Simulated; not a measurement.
# Calculated records

```
The perfect W wire along [110], 11 atoms a period
1.0
    13.14000    0.00000    0.00000
     0.00000   11.28300    0.00000
     0.00000    0.00000    4.37038
W
11
Direct
  0.27448 0.50000 0.00000
  0.38809 0.68850 0.00000
  0.50000 0.50000 0.00000
  0.61191 0.68850 0.00000
  0.72552 0.50000 0.00000
  0.37220 0.50000 0.50000
  0.50000 0.31687 0.50000
  0.50000 0.68314 0.50000
  0.62780 0.50000 0.50000
  0.38809 0.31150 0.00000
  0.61191 0.31150 0.00000
# method: DFT PBE, plane waves, PAW; relaxation of a wire's period; PAW set soft_1 (and 1 further level or step)
# program: unnamed code
# settings of one run: cutoff 420 eV, 1×1×18 k-mesh, Fermi-Dirac occupations, smearing width 0.05 eV, PAW set soft 1
# cost: 2 runs, 3.1 min in all on 4 threads of Intel Xeon Platinum 8259CL at 2.50GHz (Skylake/Cascade Lake), shared host (the runs of this entry)
# notes: Values taken over the cell’s volume include its vacuum. Spin-orbit coupling is left out. Spin-orbit coupling is left out, which matters for the bands of heavy atoms.
# cell length, PBE: 4.370 Å
# ballistic conductance by band crossings, a lower bound, PBE: 3 G₀
```

[Logs are printed without paths, hosts, clocks, repeated set-up lines and the standing remarks that a program may print on its own settings, such as how far it seeks lower states.]

[Hosts, paths, dates, database ids (printed as entryN), source tags and the programs' standing remarks are cut or masked in the printed files.]
